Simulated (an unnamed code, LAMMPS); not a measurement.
# What went wrong? amorphous polythiophene with methane (capped chains of 7 units) at 340 K (258 atoms)

Program: the unnamed code. The cell: 126 C, 28 S and 104 H.

input.yaml reads:

```yaml
crystal:
  lattice:
    - [15.16451, 0.0, 0.0]
    - [0.0, 15.16451, 0.0]
    - [0.0, 0.0, 15.16451]
  atoms:
    - { symbol: C, position: [0.27577, 0.6153, 0.20608] }
    - { symbol: C, position: [0.29247, 0.51772, 0.18717] }
    - { symbol: C, position: [0.22207, 0.46726, 0.15992] }
    - { symbol: C, position: [0.24929, 0.38255, 0.13506] }
    - { symbol: C, position: [0.33636, 0.36512, 0.15249] }
    - { symbol: S, position: [0.38795, 0.46159, 0.19106] }
    - { symbol: C, position: [0.36815, 0.27557, 0.13723] }
    - { symbol: C, position: [0.33246, 0.20325, 0.09432] }
    - { symbol: C, position: [0.3851, 0.12686, 0.10446] }
    - { symbol: C, position: [0.45991, 0.13798, 0.15307] }
    - { symbol: S, position: [0.47361, 0.25118, 0.17366] }
    - { symbol: C, position: [0.532, 0.0822, 0.16346] }
    - { symbol: C, position: [0.54393, 0.99817, 0.13356] }
    - { symbol: C, position: [0.63028, 0.9656, 0.1405] }
    - { symbol: C, position: [0.6851, 0.02755, 0.17945] }
    - { symbol: S, position: [0.6232, 0.11668, 0.22242] }
    - { symbol: C, position: [0.77564, 0.02142, 0.18756] }
    - { symbol: C, position: [0.83702, 0.96167, 0.15592] }
    [... 234 atom lines left out ...]
    - { symbol: H, position: [0.008, 0.56891, 0.38843] }
    - { symbol: C, position: [0.65031, 0.45059, 0.21393] }
    - { symbol: H, position: [0.59884, 0.42251, 0.16817] }
    - { symbol: H, position: [0.70906, 0.48089, 0.17603] }
    - { symbol: H, position: [0.67631, 0.39857, 0.24693] }
    - { symbol: H, position: [0.61768, 0.49527, 0.26095] }
kpoints:
  mp_grid: { grid: [1, 1, 1] }
hamiltonian:
  xc: pbe
  dispersion: d4
scf:
  occupations: { method: fixed }
  max_iter: 1
output:
  forces: true
```

Run with:

```
$ dft run input.yaml --threads 8 --pin off --max-ram 15872MiB --backend cpu --events-out ev --progress --plain --runs-dir out
```

Numbers of over 12 decimals in the logs are rounded to 6 here.

Output:

```text
Engine: dft, x86_64-unknown-linux-gnu
Pseudopotentials: kind: paw
Pseudopotential: C, paw, valence charge 4, recommended cutoff 420 eV (normal), C.paw
Pseudopotential: S, paw, valence charge 6, recommended cutoff 420 eV (normal), S.paw
Pseudopotential: H, paw, valence charge 1, recommended cutoff 420 eV (normal), H.paw
[... 5 lines on functional and potentials left out ...]
Crystal: 258 atoms, lattice volume = 3487.267 Å³
Basis set: ecut = 420 eV, 68243 PW (Γ), exchange–correlation on 216×216×216 points (8 copies of the dense FFT grid, shifted against one another)
Bands: 646, of which v1, the nominal top of the filled ones, is band 388 counted from 1 (387 counted from 0)
Symmetry: 1 space group operations
Space group: P1 (ITA 1), of the structure as read, at distance tolerance 1.5e-4 Å
k-points: 1
[... 7 lines on functional and potentials left out ...]
Initial density: superposition of atomic densities (neutral atoms: chi_scale 0, normalization atom), corrected by the library's trained network
Initial wavefunctions: pseudopotential atomic-orbital guess
Functional: x = pbe(κ = 0.804, μ = 0.219515), c = pbe(β = 0.066725)
SCF iter   1: F=—  HF=-58531.673617 eV  |F-HF|=—  |Δ(HF+E_count)|=         —  Δρ=6.40e-3  dr2=2.92e0  ethr=1.77e-3  ⟨swp⟩=2.0  Hψ=2711  notcnv=0
preconditioner: auto → Resta (q_TF=auto, 2.124 Å⁻¹)  ε∞=2.5  [insulator: Δε(μ)=1.363 eV  Ē_g=14.157 eV  n_scr=586 (ndim 8)  ℏωp=17.5 eV  f_vac=0.228  ε∞_Penn≈2.5]
Error: did not converge after 1 iterations: dr2 = 2.92e0 (threshold 1.00e-6), under the density mixer `msr1`, which `scf.mixing.algorithm: auto` chose by the deck's other keys (type `scf.mixing.algorithm: msr1` to keep it); at k-index 0, counted from 0 in this SCF's own list of k-points, [...]
```

Elapsed: 4.2 s, on 8 threads of AMD EPYC 9R45, shared host; peak memory 4.6 GiB.

What is at fault here, and what would mend it?

Too few SCF iterations: scf.max_iter = 1.

The fix is to allow more cycles.

The run ended unconverged.

[Logs are printed without paths, hosts, clocks, repeated set-up lines and the standing remarks that a program may print on its own settings, such as how far it seeks lower states.]

[Hosts, paths, dates, database ids (printed as entryN), source tags and the programs' standing remarks are cut or masked in the printed files.]
